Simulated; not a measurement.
# What other settings do to the phonons of LaSb (model cell, started as wurtzite), part 2 of 2

Wanted: the effect of changed and faulty phonon settings on LaSb (model cell, started as wurtzite).

DFT PBEsol, scalar-relativistic, plane waves, PAW.

So far. Step 2 (Linear response at the zone centre): Before it was imposed, the acoustic sum rule was missed by 6.3e-5 eV/Å². Small misses are needed for a sound result but don't prove that mesh and cutoff are converged. The lowest optical mode is real, 58.1 cm⁻¹. Step 3 (The dispersion): Symmetry leaves 2 wavevectors to solve. The lowest mode among them, the acoustic zeros apart, lies at q = (0, -0.5, 0) and is real, 2.3 cm⁻¹.

The structure was built from a prototype and need not be the compound's stable phase.

### Step 5. Test: Gaussian smearing 0.01 eV

The change under test: Gaussian smearing 0.01 eV. Smearing changes how the states near the Fermi level or the gap screen a displacement.

input.yaml

```yaml
crystal:
  lattice:
    - [5.482900614, 0.0, 0.0]
    - [-2.741450307, 4.7483312181, 0.0]
    - [0.0, 0.0, 6.3975102087]
  atoms:
    - { symbol: La, position: [0.3333333333, 0.6666666667, -0.0625] }
    - { symbol: La, position: [0.6666666667, 0.3333333333, 0.4375] }
    - { symbol: Sb, position: [0.3333333333, 0.6666666667, 0.4375] }
    - { symbol: Sb, position: [0.6666666667, 0.3333333333, 0.9375] }
kpoints:
  mp_grid: { grid: [10, 10, 6] }
hamiltonian:
  xc: pbesol
scf:
  occupations: { method: gaussian, width: 0.01 }
output:
  eigenvalues: true
phonons:
  method: dfpt
  qmesh: [2, 2, 1]
  temperatures: { t_max: 1000, t_step: 50 }
  qpath:
    path:
      - [[0.0, 0.0, 0.0], [0.5, 0.0, 0.0], [0.33333333, 0.33333333, 0.0], [0.0, 0.0, 0.0], [0.0, 0.0, 0.5], [0.5, 0.0, 0.5], [0.33333333, 0.33333333, 0.5], [0.0, 0.0, 0.5]]
      - [[0.5, 0.0, 0.5], [0.5, 0.0, 0.0]]
      - [[0.33333333, 0.33333333, 0.5], [0.33333333, 0.33333333, 0.0]]
    npoints: 10
```

The run is started by

```console
dft run input.yaml --threads 4 --pin off --max-ram 7168MiB --backend cpu --events-out ev --progress --plain --runs-dir out
```

Numbers of over 12 decimals in the logs are rounded to 6 here.

The log of the run:

```text
Engine: dft, aarch64-unknown-linux-gnu
Pseudopotentials: kind: paw
Pseudopotential: La, paw, valence charge 11, recommended cutoff 420 eV (normal), La.paw
Pseudopotential: Sb, paw, valence charge 15, recommended cutoff 420 eV (normal), Sb.paw
Functional definition: PBEsol
  exchange = pbesol_x
  correlation = pbesol_c
Crystal: 4 atoms, lattice volume = 166.557 Å³
Basis set: ecut = 420 eV, 3231 PW (Γ), exchange–correlation on 80×80×96 points (8 copies of the dense FFT grid, shifted against one another)
Bands: 32, of which v1, the nominal top of the filled ones, is band 26 counted from 1 (25 counted from 0)
Symmetry: 24 space group operations
k-points: 56 of 600
Non-local potential: La, projectors of the file, l = 0: 3, l = 1: 2, l = 2: 2, l = 3: 3
Non-local potential: Sb, projectors of the file, l = 0: 2, l = 1: 2, l = 2: 2, l = 3: 2
PAW form: soft (Blöchl's): semilocal exchange-correlation on the pseudo side does not see the compensation charge
PAW frozen core: La, regenerated for the run's functional, and the local potential with it (the file was generated under x = pbe(κ = 0.804, μ = 0.219515), c = pbe(β = 0.066725))
PAW frozen core: Sb, regenerated for the run's functional, and the local potential with it (the file was generated under x = pbe(κ = 0.804, μ = 0.219515), c = pbe(β = 0.066725))
PAW one-centre angular grid: La, 590 points (default); XC on 64 Gauss nodes
PAW one-centre angular grid: Sb, 590 points (default); XC on 64 Gauss nodes
Initial density: superposition of atomic densities (neutral atoms: chi_scale 0, normalization atom), corrected by the library's trained network
Initial wavefunctions: pseudopotential atomic-orbital guess
Functional: x = pbesol(κ = 0.804, μ = 0.123457), c = pbesol(β = 0.046)
SCF iter   1: F=—  HF=-25142.538313 eV  |F-HF|=—  |Δ(HF+E_count)|=         —  Δρ=2.46e-3  dr2=1.32e-2  ethr=1.77e-3  ⟨swp⟩=8.4  Hψ=8339  notcnv=0
preconditioner: auto → LDOS  [insulator: Δε(μ)=0.011 eV  Ē_g=4.701 eV  σ=0.010 eV  W_gap=0.54  n_scr=22 (ndim 8)  ℏωp=11.5 eV  f_vac=0.110  D(μ)=1.66/eV (n_scr^D=8)  ε∞_Penn≈7.0  β→1.0]
SCF iter   2: F=—  HF=-25142.533506 eV  |F-HF|=—  |Δ(HF+E_count)|=   4.81e-3  Δρ=9.98e-4  dr2=1.56e-3  ethr=2.55e-5  ⟨swp⟩=5.5  Hψ=4620  notcnv=0  defer=81
preconditioner: auto → Resta (q_TF=auto, 2.247 Å⁻¹)  ε∞=7.0  [insulator: Δε(μ)=0.046 eV  Ē_g=4.681 eV  σ=0.010 eV  W_gap=0.83  n_scr=22 (ndim 8)  ℏωp=11.5 eV  f_vac=0.103  D(μ)=0.71/eV (n_scr^D=0)  ε∞_Penn≈7.0  β→0.5]
SCF iter   3: F=—  HF=-25142.532986 eV  |F-HF|=—  |Δ(HF+E_count)|=   5.20e-4  Δρ=4.37e-4  dr2=3.24e-4  ethr=3.01e-6  ⟨swp⟩=4.2  Hψ=3718  notcnv=0  defer=81
SCF iter   4: F=—  HF=-25142.533141 eV  |F-HF|=—  |Δ(HF+E_count)|=   1.55e-4  Δρ=1.74e-4  dr2=5.38e-5  ethr=6.23e-7  ⟨swp⟩=2.2  Hψ=3328  notcnv=0  defer=81
SCF iter   5: F=—  HF=-25142.533138 eV  |F-HF|=—  |Δ(HF+E_count)|=   3.00e-6  Δρ=7.21e-5  dr2=7.37e-6  ethr=1.03e-7  ⟨swp⟩=2.0  Hψ=3300  notcnv=0  defer=81
SCF iter   6: F=—  HF=-25142.533143 eV  |F-HF|=—  |Δ(HF+E_count)|=   4.28e-6  Δρ=1.33e-5  dr2=7.32e-7  ethr=1.42e-8  ⟨swp⟩=2.0  Hψ=3055  notcnv=0  defer=81
SCF iter   7: F=—  HF=-25142.533186 eV  |F-HF|=—  |Δ(HF+E_count)|=   4.32e-5  Δρ=5.01e-6  dr2=4.43e-8  ethr=1.41e-9  ⟨swp⟩=2.0  Hψ=3129  notcnv=0  defer=81
SCF iter   8: F=—  HF=-25142.533186 eV  |F-HF|=—  |Δ(HF+E_count)|=   2.66e-8  Δρ=1.49e-6  dr2=3.66e-9  ethr=8.52e-11  ⟨swp⟩=2.2  Hψ=3041  notcnv=0  defer=81
SCF iter   9: F=—  HF=-25142.533186 eV  |F-HF|=—  |Δ(HF+E_count)|=   1.44e-9  Δρ=2.00e-7  dr2=1.07e-10  ethr=7.04e-12  ⟨swp⟩=2.0  Hψ=3055  notcnv=0  defer=81
SCF iter  10: F=-25142.533186 eV  HF=-25142.533186 eV  |F-HF|=3.64e-12  |Δ(HF+E_count)|=  9.46e-11  Δρ=6.64e-8  dr2=8.25e-12  ethr=1.00e-12  ⟨swp⟩=15.1  Hψ=11576  notcnv=0
SCF 1 converged in 10 iterations: F = -25142.533186 eV  dr2 = 8.25e-12
[...]
phonons: the bands overlap, so this run is a metal and interpolates without the dipole-dipole term. If the crystal is really an insulator or semiconductor, its LO-TO splitting is missing
NSCF: frozen V_eff on 56 k-points
WARN: eigensolver did not converge in 12 slots of this pass, the one above among them; of largest residual over every band (k=0): 1 band(s) unlocked (lowest unlocked band 31, counted from 0; max residual 3.26e-2 eV among the unlocked bands, 3.26e-2 eV over every band); of lowest unlocked band (k=0): band 31
NSCF: frozen V_eff on 124 k-points
DFPT response loops at q = (0, 0, 0) (fractional): preconditioner auto → Kerker (q_TF=auto, 2.247 Å⁻¹) (partly filled bands, converged f_vac=0.100); β = 1.00, the filter's whole step (`scf.mixing.beta` (0.50) is not read by the response loops under this deck's `scf.mixing.preconditioner`; to damp them name `kerker` or `kerker_dos`, under which they read `scf.mixing.beta`, and type it under 1.00, their step now; both keys bind the ground state too); Broyden in place of MSR1
NSCF: frozen V_eff on 248 k-points
DFPT response loops at q = (0, -0.5, 0) (fractional): mixed as the last ones told, above
```

The job ended after 2.3 min (4 threads of Arm Neoverse V1, shared host; peak memory 2.1 GiB).

The run was cut off at the time limit after its SCF cycle had converged; no result of it is taken.

The program's message: “Warning: RAYON”

### Step 6. Test: a typed displacement of 0.002 Å

The change under test: a typed displacement of 0.002 Å. A short step drowns in force noise and a long one picks up anharmonic terms. Against the base run the input also has finite displacements, to which this key belongs, in place of linear response, in the unit cell.

input.yaml, the sections that differ from step 5:

```yaml
scf:
  occupations: { method: methfessel_paxton, width: 0.15 }
phonons:
  method: fd
  supercell: [1, 1, 1]
  amplitude: 0.002
# crystal, kpoints, hamiltonian, output: as in step 5
```

The log of the run:

```text
Engine: dft, aarch64-unknown-linux-gnu
Pseudopotentials: kind: paw
Pseudopotential: La, paw, valence charge 11, recommended cutoff 420 eV (normal), La.paw
Pseudopotential: Sb, paw, valence charge 15, recommended cutoff 420 eV (normal), Sb.paw
Functional definition: PBEsol
  exchange = pbesol_x
  correlation = pbesol_c
Crystal: 4 atoms, lattice volume = 166.557 Å³
Basis set: ecut = 420 eV, 3231 PW (Γ), exchange–correlation on 80×80×90 points (8 copies of the dense FFT grid, shifted against one another)
Bands: 32, of which v1, the nominal top of the filled ones, is band 26 counted from 1 (25 counted from 0)
Symmetry: 24 space group operations
k-points: 56 of 600
Non-local potential: La, projectors of the file, l = 0: 3, l = 1: 2, l = 2: 2, l = 3: 3
Non-local potential: Sb, projectors of the file, l = 0: 2, l = 1: 2, l = 2: 2, l = 3: 2
PAW form: soft (Blöchl's): semilocal exchange-correlation on the pseudo side does not see the compensation charge
PAW frozen core: La, regenerated for the run's functional, and the local potential with it (the file was generated under x = pbe(κ = 0.804, μ = 0.219515), c = pbe(β = 0.066725))
PAW frozen core: Sb, regenerated for the run's functional, and the local potential with it (the file was generated under x = pbe(κ = 0.804, μ = 0.219515), c = pbe(β = 0.066725))
PAW one-centre angular grid: La, 590 points (default); XC on 64 Gauss nodes
PAW one-centre angular grid: Sb, 590 points (default); XC on 64 Gauss nodes
Initial density: superposition of atomic densities (neutral atoms: chi_scale 0, normalization atom), corrected by the library's trained network
Initial wavefunctions: pseudopotential atomic-orbital guess
Functional: x = pbesol(κ = 0.804, μ = 0.123457), c = pbesol(β = 0.046)
SCF iter   1: F=—  HF=-25142.538673 eV  |F-HF|=—  |Δ(HF+E_count)|=         —  Δρ=2.48e-3  dr2=1.36e-2  ethr=1.77e-3  ⟨swp⟩=6.8  Hψ=7596  notcnv=0
preconditioner: auto → Kerker (q_TF=auto, 2.247 Å⁻¹)  [metal: Δε(μ)=0.095 eV  Ē_g=4.700 eV  σ=0.150 eV  W_gap=0.44  n_scr=22 (ndim 8)  ℏωp=11.5 eV  f_vac=0.110  D(μ)=0.28/eV (n_scr^D=0)]
SCF iter   2: F=—  HF=-25142.533367 eV  |F-HF|=—  |Δ(HF+E_count)|=   5.31e-3  S|Δr|=    0.00e0  Δρ=1.64e-3  dr2=7.65e-3  ethr=2.62e-5  ⟨swp⟩=2.2  Hψ=3520  notcnv=0  defer=1
SCF iter   3: F=—  HF=-25142.533288 eV  |F-HF|=—  |Δ(HF+E_count)|=   7.93e-5  S|Δr|=    0.00e0  Δρ=7.30e-4  dr2=9.92e-4  ethr=1.47e-5  ⟨swp⟩=2.0  Hψ=3077  notcnv=0  defer=1
SCF iter   4: F=—  HF=-25142.533138 eV  |F-HF|=—  |Δ(HF+E_count)|=   1.50e-4  S|Δr|=    0.00e0  Δρ=2.66e-4  dr2=4.48e-4  ethr=1.91e-6  ⟨swp⟩=2.0  Hψ=3077  notcnv=0  defer=1
SCF iter   5: F=—  HF=-25142.533258 eV  |F-HF|=—  |Δ(HF+E_count)|=   1.20e-4  S|Δr|=    0.00e0  Δρ=1.64e-4  dr2=1.91e-4  ethr=8.62e-7  ⟨swp⟩=1.9  Hψ=2078  notcnv=0  defer=1
SCF iter   6: F=—  HF=-25142.533332 eV  |F-HF|=—  |Δ(HF+E_count)|=   7.40e-5  S|Δr|=    0.00e0  Δρ=7.12e-5  dr2=2.34e-5  ethr=3.68e-7  ⟨swp⟩=2.0  Hψ=2133  notcnv=0  defer=1
SCF iter   7: F=—  HF=-25142.533342 eV  |F-HF|=—  |Δ(HF+E_count)|=   9.48e-6  S|Δr|=    0.00e0  Δρ=1.55e-5  dr2=6.80e-7  ethr=4.50e-8  ⟨swp⟩=2.1  Hψ=2732  notcnv=0  defer=1
SCF iter   8: F=—  HF=-25142.533387 eV  |F-HF|=—  |Δ(HF+E_count)|=   4.49e-5  S|Δr|=    0.00e0  Δρ=2.92e-6  dr2=2.90e-8  ethr=1.31e-9  ⟨swp⟩=2.2  Hψ=3136  notcnv=0  defer=19
SCF iter   9: F=—  HF=-25142.533387 eV  |F-HF|=—  |Δ(HF+E_count)|=   1.44e-8  S|Δr|=    0.00e0  Δρ=8.48e-7  dr2=1.16e-9  ethr=5.57e-11  ⟨swp⟩=2.1  Hψ=3082  notcnv=0  defer=23
SCF iter  10: F=—  HF=-25142.533387 eV  |F-HF|=—  |Δ(HF+E_count)|=   1.74e-9  S|Δr|=    0.00e0  Δρ=2.46e-7  dr2=1.81e-10  ethr=2.23e-12  ⟨swp⟩=2.1  Hψ=2732  notcnv=0  defer=25
[...]
SCF 1 converged in 11 iterations: F = -25142.533387 eV  dr2 = 6.80e-12
[...]
Symmetry: 2 space group operations
k-points: 172 of 600 (time reversal used)
[...]
SCF 2 converged in 9 iterations: F = -25142.533378 eV  dr2 = 1.39e-12
[...]
SCF 3 converged in 4 iterations: F = -25142.533378 eV  dr2 = 1.48e-12
[...]
```

It took 60 s on 4 threads; peak memory 1 GiB.

The run was cut off at the time limit after its SCF cycle had converged; no result of it is taken.

The program's message: “Warning: RAYON”

### Step 7. What came out

```yaml
highest_optical_mode_at_the_zone_centre_no_lo_to_term_base: 139 cm⁻¹
lowest_optical_zone_centre_mode_base: 58.1 cm⁻¹
```

**Reading.** With three SCF iterations the run did not converge: too few SCF iterations. With Gaussian smearing 0.01 eV the run was stopped at its time limit after 136 s, which says nothing on the setting. With a typed displacement of 0.002 Å the run was stopped at its time limit after 60 s, which says nothing on the setting. The q mesh is too sparse to interpolate, so only the solved wavevectors are given. The relaxed cell left the space group of the starting entry, even within 0.1 Å, so it may not be the phase that the entry, or a measurement on it, describes. With no gap, or one that is small against the smearing, the frequencies hang on the k mesh and the smearing, most of all near Kohn anomalies. A semilocal functional can close a gap that the real compound would have, so the metallic treatment may be an artefact of the level. Spin-orbit coupling is left out, which can matter for the heavy elements here. A phonon run warned that its eigensolver left some bands unconverged in a pass. The starting cell was built on a prototype and not taken from a measurement, so the phase need not exist. These are harmonic frequencies at zero temperature: anharmonic shifts, linewidths and thermal expansion are left out.

[Logs are printed without paths, hosts, clocks, repeated set-up lines and the standing remarks that a program may print on its own settings, such as how far it seeks lower states.]

[Hosts, paths, dates, database ids (printed as entryN), source tags and the programs' standing remarks are cut or masked in the printed files.]
